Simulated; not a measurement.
## Thickness series of a Ir/BeO/Os junction

How fast does the current through Ir/BeO/Os fall with each added layer? The lower electrode is Ir fcc(111), the upper one Os hcp(0001); the barrier is BeO zinc blende(111) (whole bilayers). In the first transport cell, after relaxation, the nearest pair of electrode and barrier is Ir–O at 2.16 Å, along the normal, at the lower face and Os–Be at 2.64 Å, along the normal, at the upper one. All share a net of side 2.719 Å, which strains the lower electrode by -0.6 %, the upper one by -1.1 % and the barrier by +0.7 %, against typed lattice constants near PBE's. The first steps treat the bulk electrodes alone.

Program: an electronic-structure code. Level of theory: PBE DFT, plane waves, PAW files, in the first sound run; inputs show where later runs differ. Results are calculated unless marked as measured.

## (1) Set-up

Symmetry: R-3m, No. 166, trigonal system. Conventional cell: a = 2.719 Å, b = 2.719 Å, c = 6.733 Å, α = 90.00°, β = 90.00°, γ = 120.00°. Ir has 12 Ir at 2.72 to 2.74 Å nearest.

As a file:

```cif
data_structure
_symmetry_space_group_name_H-M 'R-3m:H'
_symmetry_Int_Tables_number 166
_cell_length_a 2.7190
_cell_length_b 2.7190
_cell_length_c 6.7330
_cell_angle_alpha 90.000
_cell_angle_beta 90.000
_cell_angle_gamma 120.000
_cell_volume 43.11
loop_
_atom_site_label
_atom_site_type_symbol
_atom_site_symmetry_multiplicity
_atom_site_Wyckoff_symbol
_atom_site_fract_x
_atom_site_fract_y
_atom_site_fract_z
_atom_site_occupancy
Ir1 Ir 3 a 0.00000 0.00000 0.00000 1
```

## (2) Layer spacing of the electrode, 3 atoms, electrode Ir fcc(111)

The electrode is held to the junction's net and relaxed along the normal; its spacing is used for the ideal lead layers.

Input file input.yaml:

```yaml
crystal:
  lattice:
    - [2.719, 0.0, 0.0]
    - [-1.3595, 2.3547230729, 0.0]
    - [0.0, 0.0, 6.7330484356]
  atoms:
    - { symbol: Ir, position: [0.0, 0.0, 0.0] }
    - { symbol: Ir, position: [0.3333333333, 0.6666666667, 0.3333333333] }
    - { symbol: Ir, position: [0.6666666667, 0.3333333333, 0.6666666667] }
kpoints:
  mp_grid: { grid: [18, 18, 5] }
scf:
  occupations: { method: fermi_dirac, width: 0.1 }
  max_iter: 150
hamiltonian:
  xc: pbe
relax:
  f_tol: 0.01
  max_steps: 40
  cell: { fix: [a, b, angles] }
```

Launch:

```bash
dft run input.yaml --threads 4 --pin off --max-ram 10240MiB --backend cpu --events-out ev --progress --plain --runs-dir out
```

Numbers of over 12 decimals in the logs are rounded to 6 here.

What it wrote:

```text
Engine: dft, x86_64-unknown-linux-gnu
Pseudopotentials: kind: paw
Pseudopotential: Ir, paw, valence charge 17, recommended cutoff 420 eV (normal), Ir.paw
Functional definition: PBE
  parameter kappa = 0.804
  parameter beta = 0.066725
  exchange = pbe_x(kappa = kappa, mu = beta*pi^2/3)
  correlation = pbe_c(beta = beta)
Crystal: 3 atoms, lattice volume = 43.108 Å³
Basis set: ecut = 420 eV, 857 PW (Γ), exchange–correlation on 40×40×96 points (8 copies of the dense FFT grid, shifted against one another)
Bands: 31, of which v1, the nominal top of the filled ones, is band 26 counted from 1 (25 counted from 0)
Symmetry: 36 space group operations
Space group: R-3m (ITA 166), of the structure as read, at distance tolerance 3.5e-5 Å
k-points: 165 of 1620
Non-local potential: Ir, projectors of the file, l = 0: 3, l = 1: 2, l = 2: 2, l = 3: 1
PAW form: soft (Blöchl's): semilocal exchange-correlation on the pseudo side does not see the compensation charge
PAW one-centre angular grid: Ir, 590 points (default); XC on 64 Gauss nodes
Initial density: superposition of atomic densities (neutral atoms: chi_scale 0, normalization atom), corrected by the library's trained network
Initial wavefunctions: pseudopotential atomic-orbital guess
Functional: x = pbe(κ = 0.804, μ = 0.219515), c = pbe(β = 0.066725)
SCF iter   1: F=—  HF=-35805.962172 eV  |F-HF|=—  |Δ(HF+E_count)|=         —  Δρ=3.91e-3  dr2=9.11e-4  ethr=1.77e-3  ⟨swp⟩=5.0  Hψ=17147  notcnv=0
preconditioner: auto → Kerker (q_TF=auto, 2.806 Å⁻¹)  [metal: Δε(μ)=0.017 eV  Ē_g=7.336 eV  σ=0.100 eV  W_gap=0.04  n_scr=12 (ndim 8)  ℏωp=29.4 eV  f_vac=0.000  D(μ)=2.75/eV (n_scr^D=36)]
SCF iter   2: F=—  HF=-35805.966146 eV  |F-HF|=—  |Δ(HF+E_count)|=   3.97e-3  Δρ=2.23e-3  dr2=3.16e-4  ethr=1.79e-6  ⟨swp⟩=2.9  Hψ=11625  notcnv=0
SCF iter   3: F=—  HF=-35805.967215 eV  |F-HF|=—  |Δ(HF+E_count)|=   1.07e-3  Δρ=1.48e-4  dr2=3.37e-6  ethr=6.19e-7  ⟨swp⟩=2.0  Hψ=7371  notcnv=0
SCF iter   4: F=—  HF=-35805.967195 eV  |F-HF|=—  |Δ(HF+E_count)|=   2.01e-5  Δρ=6.91e-5  dr2=7.17e-7  ethr=6.60e-9  ⟨swp⟩=2.4  Hψ=7067  notcnv=0
iter 5 did not close the SCF: its close was put off for the readings that it lacked (scf_convergence_deferred on its scf_iter line)
SCF iter   5: F=-35805.967195 eV  HF=-35805.967195 eV  |F-HF|=6.48e-10  |Δ(HF+E_count)|=   4.98e-7  Δρ=6.32e-6  dr2=9.94e-9  ethr=1.41e-9  ⟨swp⟩=2.0  Hψ=7148  notcnv=0
SCF iter   6: F=-35805.967195 eV  HF=-35805.967195 eV  |F-HF|=1.67e-10  |Δ(HF+E_count)|=   2.32e-9  Δρ=1.49e-6  dr2=5.55e-10  ethr=1.95e-11  ⟨swp⟩=1.7  Hψ=15837  notcnv=0
SCF 1 converged in 6 iterations: F = -35805.967195 eV  dr2 = 5.55e-10
  greatest PAW one-centre occupation: 1.000 electrons in one spin orbital (limit 2), on the Ir atom at site 2 (counted from 0), in its partial waves of l = 0
relax step   1: F+E_penalty+E_count = -35805.96719527 eV  Δ(F+E_penalty+E_count) = +0.000e0 eV  max|allowed force component| = 5.273e-28 eV/Å  Δτ_max = 0.0000 Å  P = +3.457 GPa  Ω = 43.108 Å³  fix = [a, b, alpha, beta, gamma]  reactions: a +5.281, b +5.281 GPa  (6 SCF iters, dr2 threshold 1.00e-7 eV, accepted)
Crystal: 3 atoms, lattice volume = 43.076 Å³
Initial density: handed on by an earlier stage of this run
Initial wavefunctions: those handed on with the density
iter 1 solved again at ethr=1.94e-9 eV; its pass at ethr=3.10e-3 eV (dr2=9.87e-7 eV) is discarded
SCF iter   1: F=—  HF=-35805.967213 eV  |F-HF|=—  |Δ(HF+E_count)|=         —  Δρ=7.37e-5  dr2=1.13e-6  ethr=1.94e-9  ⟨swp⟩=3.0  Hψ=25136  notcnv=0
preconditioner: auto → Kerker (q_TF=auto, 2.806 Å⁻¹)  [metal: Δε(μ)=0.009 eV  Ē_g=7.343 eV  σ=0.100 eV  W_gap=0.02  n_scr=12 (ndim 8)  ℏωp=29.4 eV  f_vac=0.000  D(μ)=2.75/eV (n_scr^D=36)]
SCF iter   2: F=—  HF=-35805.967198 eV  |F-HF|=—  |Δ(HF+E_count)|=   1.46e-5  Δρ=4.30e-5  dr2=4.22e-7  ethr=1.94e-9  ⟨swp⟩=1.1  Hψ=5143  notcnv=0
iter 3 did not close the SCF: its close was put off for the readings that it lacked (scf_convergence_deferred on its scf_iter line)
SCF iter   3: F=-35805.967198 eV  HF=-35805.967198 eV  |F-HF|=1.39e-9  |Δ(HF+E_count)|=   8.18e-8  Δρ=5.11e-6  dr2=6.75e-9  ethr=8.27e-10  ⟨swp⟩=2.4  Hψ=7567  notcnv=0
iter 4 did not close the SCF: its close was put off for the readings that it lacked (scf_convergence_deferred on its scf_iter line)
SCF iter   4: F=-35805.967198 eV  HF=-35805.967198 eV  |F-HF|=0.00e0  |Δ(HF+E_count)|=  7.42e-10  Δρ=6.85e-7  dr2=9.51e-11  ethr=1.32e-11  ⟨swp⟩=2.2  Hψ=8209  notcnv=0
iter 5 did not close the SCF: its close was put off for the readings that it lacked (scf_convergence_deferred on its scf_iter line)
SCF iter   5: F=-35805.967198 eV  HF=-35805.967198 eV  |F-HF|=7.28e-12  |Δ(HF+E_count)|=  7.28e-12  Δρ=1.12e-7  dr2=2.65e-12  ethr=1.00e-12  ⟨swp⟩=1.0  Hψ=5119  notcnv=0
SCF iter   6: F=-35805.967198 eV  HF=-35805.967198 eV  |F-HF|=7.28e-12  |Δ(HF+E_count)|=  7.28e-12  Δρ=1.91e-8  dr2=5.21e-14  ethr=1.00e-12  ⟨swp⟩=1.0  Hψ=10890  notcnv=0
SCF 2 converged in 6 iterations: F = -35805.967198 eV  dr2 = 5.21e-14
relax step   2: F+E_penalty+E_count = -35805.96719824 eV  Δ(F+E_penalty+E_count) = -2.969e-6 eV  max|allowed force component| = 3.869e-28 eV/Å  Δτ_max = 0.0000 Å  P = +3.722 GPa  Ω = 43.076 Å³  energy of the carried Pulay correction = +1.661e-5 eV  fix = [a, b, alpha, beta, gamma]  (6 SCF iters, dr2 threshold 9.27e-8 eV, rejected (line search))
Crystal: 3 atoms, lattice volume = 43.096 Å³
iter 1 solved again at ethr=7.43e-10 eV; its pass at ethr=3.10e-3 eV (dr2=3.79e-7 eV) is discarded
SCF iter   1: F=—  HF=-35805.967223 eV  |F-HF|=—  |Δ(HF+E_count)|=         —  Δρ=4.64e-5  dr2=4.48e-7  ethr=7.43e-10  ⟨swp⟩=3.0  Hψ=25185  notcnv=0
preconditioner: auto → Kerker (q_TF=auto, 2.806 Å⁻¹)  [metal: Δε(μ)=0.013 eV  Ē_g=7.338 eV  σ=0.100 eV  W_gap=0.03  n_scr=12 (ndim 8)  ℏωp=29.4 eV  f_vac=0.000  D(μ)=2.75/eV (n_scr^D=36)]
SCF iter   2: F=—  HF=-35805.967209 eV  |F-HF|=—  |Δ(HF+E_count)|=   1.48e-5  Δρ=2.70e-5  dr2=1.66e-7  ethr=7.43e-10  ⟨swp⟩=1.1  Hψ=5143  notcnv=0
SCF iter   3: F=—  HF=-35805.967209 eV  |F-HF|=—  |Δ(HF+E_count)|=   3.18e-8  Δρ=3.12e-6  dr2=2.72e-9  ethr=3.26e-10  ⟨swp⟩=2.3  Hψ=7536  notcnv=0
SCF iter   4: F=—  HF=-35805.967209 eV  |F-HF|=—  |Δ(HF+E_count)|=  3.57e-10  Δρ=4.69e-7  dr2=3.72e-11  ethr=5.33e-12  ⟨swp⟩=2.3  Hψ=8136  notcnv=0
iter 5 did not close the SCF: its close was put off for the readings that it lacked (scf_convergence_deferred on its scf_iter line)
SCF iter   5: F=-35805.967209 eV  HF=-35805.967209 eV  |F-HF|=2.91e-11  |Δ(HF+E_count)|=  7.28e-12  Δρ=5.83e-8  dr2=6.92e-13  ethr=1.00e-12  ⟨swp⟩=1.0  Hψ=5115  notcnv=0
iter 6 did not close the SCF: its close was put off for the readings that it lacked (scf_convergence_deferred on its scf_iter line)
SCF iter   6: F=-35805.967209 eV  HF=-35805.967209 eV  |F-HF|=7.28e-12  |Δ(HF+E_count)|=  7.28e-12  Δρ=1.18e-8  dr2=2.54e-14  ethr=1.00e-12  ⟨swp⟩=1.0  Hψ=5115  notcnv=0
iter 7 did not close the SCF: its close was put off for the readings that it lacked (scf_convergence_deferred on its scf_iter line)
SCF iter   7: F=-35805.967209 eV  HF=-35805.967209 eV  |F-HF|=2.91e-11  |Δ(HF+E_count)|=  7.28e-12  Δρ=1.46e-9  dr2=5.23e-16  ethr=1.00e-12  ⟨swp⟩=1.0  Hψ=5115  notcnv=0
iter 8 did not close the SCF: its close was put off for the readings that it lacked (scf_convergence_deferred on its scf_iter line)
SCF iter   8: F=-35805.967209 eV  HF=-35805.967209 eV  |F-HF|=7.28e-12  |Δ(HF+E_count)|=  2.18e-11  Δρ=3.24e-10  dr2=2.65e-17  ethr=1.00e-12  ⟨swp⟩=1.0  Hψ=5115  notcnv=0
SCF iter   9: F=-35805.967209 eV  HF=-35805.967209 eV  |F-HF|=7.28e-12  |Δ(HF+E_count)|=  7.28e-12  Δρ=8.48e-11  dr2=2.75e-18  ethr=1.00e-12  ⟨swp⟩=1.2  Hψ=10931  notcnv=0
SCF 3 converged in 9 iterations: F = -35805.967209 eV  dr2 = 2.75e-18
relax step   3: F+E_penalty+E_count = -35805.96720862 eV  Δ(F+E_penalty+E_count) = -1.334e-5 eV  max|allowed force component| = 5.586e-29 eV/Å  Δτ_max = 0.0000 Å  P = +3.554 GPa  Ω = 43.096 Å³  energy of the carried Pulay correction = +6.140e-6 eV  fix = [a, b, alpha, beta, gamma]  reactions: a +5.332, b +5.332 GPa  (9 SCF iters, accepted)
Basis set: ecut = 420 eV, 857 PW (Γ), exchange–correlation on 40×40×90 points (8 copies of the dense FFT grid, shifted against one another)
Initial wavefunctions: pseudopotential atomic-orbital guess (no wavefunctions were taken with the density)
iter 1 solved again at ethr=1.09e-8 eV; its pass at ethr=3.10e-3 eV (dr2=5.55e-6 eV) is discarded
SCF iter   1: F=—  HF=-35805.967227 eV  |F-HF|=—  |Δ(HF+E_count)|=         —  Δρ=9.03e-7  dr2=5.11e-11  ethr=1.09e-8  ⟨swp⟩=3.7  Hψ=31861  notcnv=0
eigensolver tolerance schedule: the retry pair's looser diagonalisation over-reported the residual by 108538.87 of it (diagonalisation noise at 0.62 of the residual, at the tolerance the schedule requests for it); recorded, not acted on — ethr = c·dr2/N_el stays at c = 1.0e-1
SCF iter   2: F=—  HF=-35805.967203 eV  |F-HF|=—  |Δ(HF+E_count)|=   2.45e-5  Δρ=6.62e-7  dr2=3.50e-11  ethr=1.00e-12  ⟨swp⟩=3.0  Hψ=11625  notcnv=0
iter 3 did not close the SCF: its close was put off for the readings that it lacked (scf_convergence_deferred on its scf_iter line)
SCF iter   3: F=-35805.967203 eV  HF=-35805.967203 eV  |F-HF|=7.28e-12  |Δ(HF+E_count)|=    0.00e0  Δρ=2.83e-7  dr2=5.94e-12  ethr=1.00e-12  ⟨swp⟩=1.0  Hψ=5115  notcnv=0
iter 4 did not close the SCF: its close was put off for the readings that it lacked (scf_convergence_deferred on its scf_iter line)
SCF iter   4: F=-35805.967203 eV  HF=-35805.967203 eV  |F-HF|=7.28e-12  |Δ(HF+E_count)|=    0.00e0  Δρ=1.73e-8  dr2=6.84e-14  ethr=1.00e-12  ⟨swp⟩=1.0  Hψ=5115  notcnv=0
iter 5 did not close the SCF: its close was put off for the readings that it lacked (scf_convergence_deferred on its scf_iter line)
SCF iter   5: F=-35805.967203 eV  HF=-35805.967203 eV  |F-HF|=7.28e-12  |Δ(HF+E_count)|=    0.00e0  Δρ=6.17e-9  dr2=5.62e-15  ethr=1.00e-12  ⟨swp⟩=1.0  Hψ=5115  notcnv=0
iter 6 did not close the SCF: its close was put off for the readings that it lacked (scf_convergence_deferred on its scf_iter line)
SCF iter   6: F=-35805.967203 eV  HF=-35805.967203 eV  |F-HF|=0.00e0  |Δ(HF+E_count)|=    0.00e0  Δρ=3.49e-9  dr2=1.24e-15  ethr=1.00e-12  ⟨swp⟩=1.0  Hψ=5115  notcnv=0
SCF iter   7: F=-35805.967203 eV  HF=-35805.967203 eV  |F-HF|=2.18e-11  |Δ(HF+E_count)|=  2.18e-11  Δρ=1.70e-9  dr2=3.09e-16  ethr=1.00e-12  ⟨swp⟩=1.1  Hψ=10904  notcnv=0
SCF 4 converged in 7 iterations: F = -35805.967203 eV  dr2 = 3.09e-16
relax step   4: F+E_penalty+E_count = -35805.96720267 eV  Δ(F+E_penalty+E_count) = +5.944e-6 eV  max|allowed force component| = 1.281e-28 eV/Å  Δτ_max = 0.0000 Å  P = +3.555 GPa  Ω = 43.096 Å³  fix = [a, b, alpha, beta, gamma]  reactions: a +5.332, b +5.332 GPa  stress off target by 2.60e-5 GPa on what of the cell is left free  SCF on the basis re-selected at this cell (its energy is not comparable with the rows above)  (7 SCF iters)
basis re-selected at this cell: Δ(F+E_penalty+E_count) = +5.944e-6 eV, ΔP = +0.000 GPa vs the last step (what re-selecting the basis moved, of the pressure what is left beyond the Pulay correction that the steps carried, after the strain that the cell walked since its last selection, with what the two solves' SCF thresholds leave and, on support functions, any second-order correction that the steps lacked; it is no measure of the basis error at this ecutwfc). The dense FFT grid was sized anew with the basis: this SCF ran on 20×20×45 points, the steps before it on 20×20×48, so part of this shift can come from that change (see relax.cell in the input reference). [rest of the remark cut]
SCF converged after 7 iterations
Free energy (F): -35805.967203 eV
Harris-Foulkes:  -35805.967203 eV  (|F-HF|=2.18e-11)
Internal energy: -35805.875571 eV  (E = F + TS)
E sigma→0 (E₀):  -35805.921387 eV
Entropy (-TS):   -0.091631 eV (-30.544 meV/atom)
Fermi energy:    25.324112 eV
--- Per-component energies (eV) ---
  E_band       = -268.716522
  E_kinetic    = 1868.572581
  E_local      = -3243.900228  (includes V_loc(G=0)·N_el)
  E_nonlocal   = 217.676104
  E_hartree    = 1242.396427
  E_xc         = -803.989321
  E_vxc        = -900.416612  (∫ρ·V_xc dr)
  E_paw        = -27670.102252  (= ΣΔE_a)
  E_vpaw       = -695.441382  (= ΣTr[D̂ρ^β])
  E_aug_tail   = 0.000162  (compensation charges beyond the density's cutoff)
  E_ewald      = -7416.529044
  E_smearing   = -0.091631  (= −TS)
  E_closure    = 0.000000  (closes the sum)
  Σ components = -35805.967203   (vs F -35805.967203, Δ=0.00e0)
--- Forces (eV/Å), atoms counted from 1 ---
  atom   1  Ir    -0.00000000     0.00000000    -0.00000000
  atom   2  Ir     0.00000000     0.00000000     0.00000000
  atom   3  Ir     0.00000000    -0.00000000     0.00000000
  max |Σ_I F_I| component: 2.89e-29 eV/Å
--- Stress (GPa, compression-positive) ---
        5.332005       0.000000      -0.000000
        0.000000       5.332005       0.000000
        0.000000       0.000000      -0.000026
  P = ⅓ Tr σ = 3.5547 GPa (35.547 kbar)
--- Relaxed structure (3 steps of the walk, 2 accepted, 1 SCFs on fresh bases) ---
  F+E_penalty+E_count = -35805.96720267 eV   max|allowed force component| = 1.281e-28 eV/Å   (the final SCF, on the basis selected at the relaxed cell)
  cell:  # Å, volume = 43.0963 Å³
    - [2.719000, 0, 0]
    - [-1.359500, 2.354723, 0]
    - [0, 0, 6.731179]
  atoms:
    - { symbol: Ir, position: [0, 0, 0] }
    - { symbol: Ir, position: [0.333333, 0.666667, 0.333333] }
    - { symbol: Ir, position: [0.666667, 0.333333, 0.666667] }
```

Elapsed: 17 s, on 4 threads of Intel Xeon Platinum 8259CL at 2.50GHz (Skylake/Cascade Lake), shared host; peak memory 0.53 GiB; 51 s of CPU time.

Little changed from the start: no atom moved by 0.005 Å and no cell edge by 0.1 %.

This step gave:

| Item | Value |
| --- | --- |
| free energy | -35805.9672 eV |
| Fermi energy | 25.32 eV |
| pressure | 3.555 GPa |

(Continued in part 2 of 6.)

[Logs are printed without paths, hosts, clocks, repeated set-up lines and the standing remarks that a program may print on its own settings, such as how far it seeks lower states.]

[Hosts, paths, dates, database ids (printed as entryN), source tags and the programs' standing remarks are cut or masked in the printed files.]
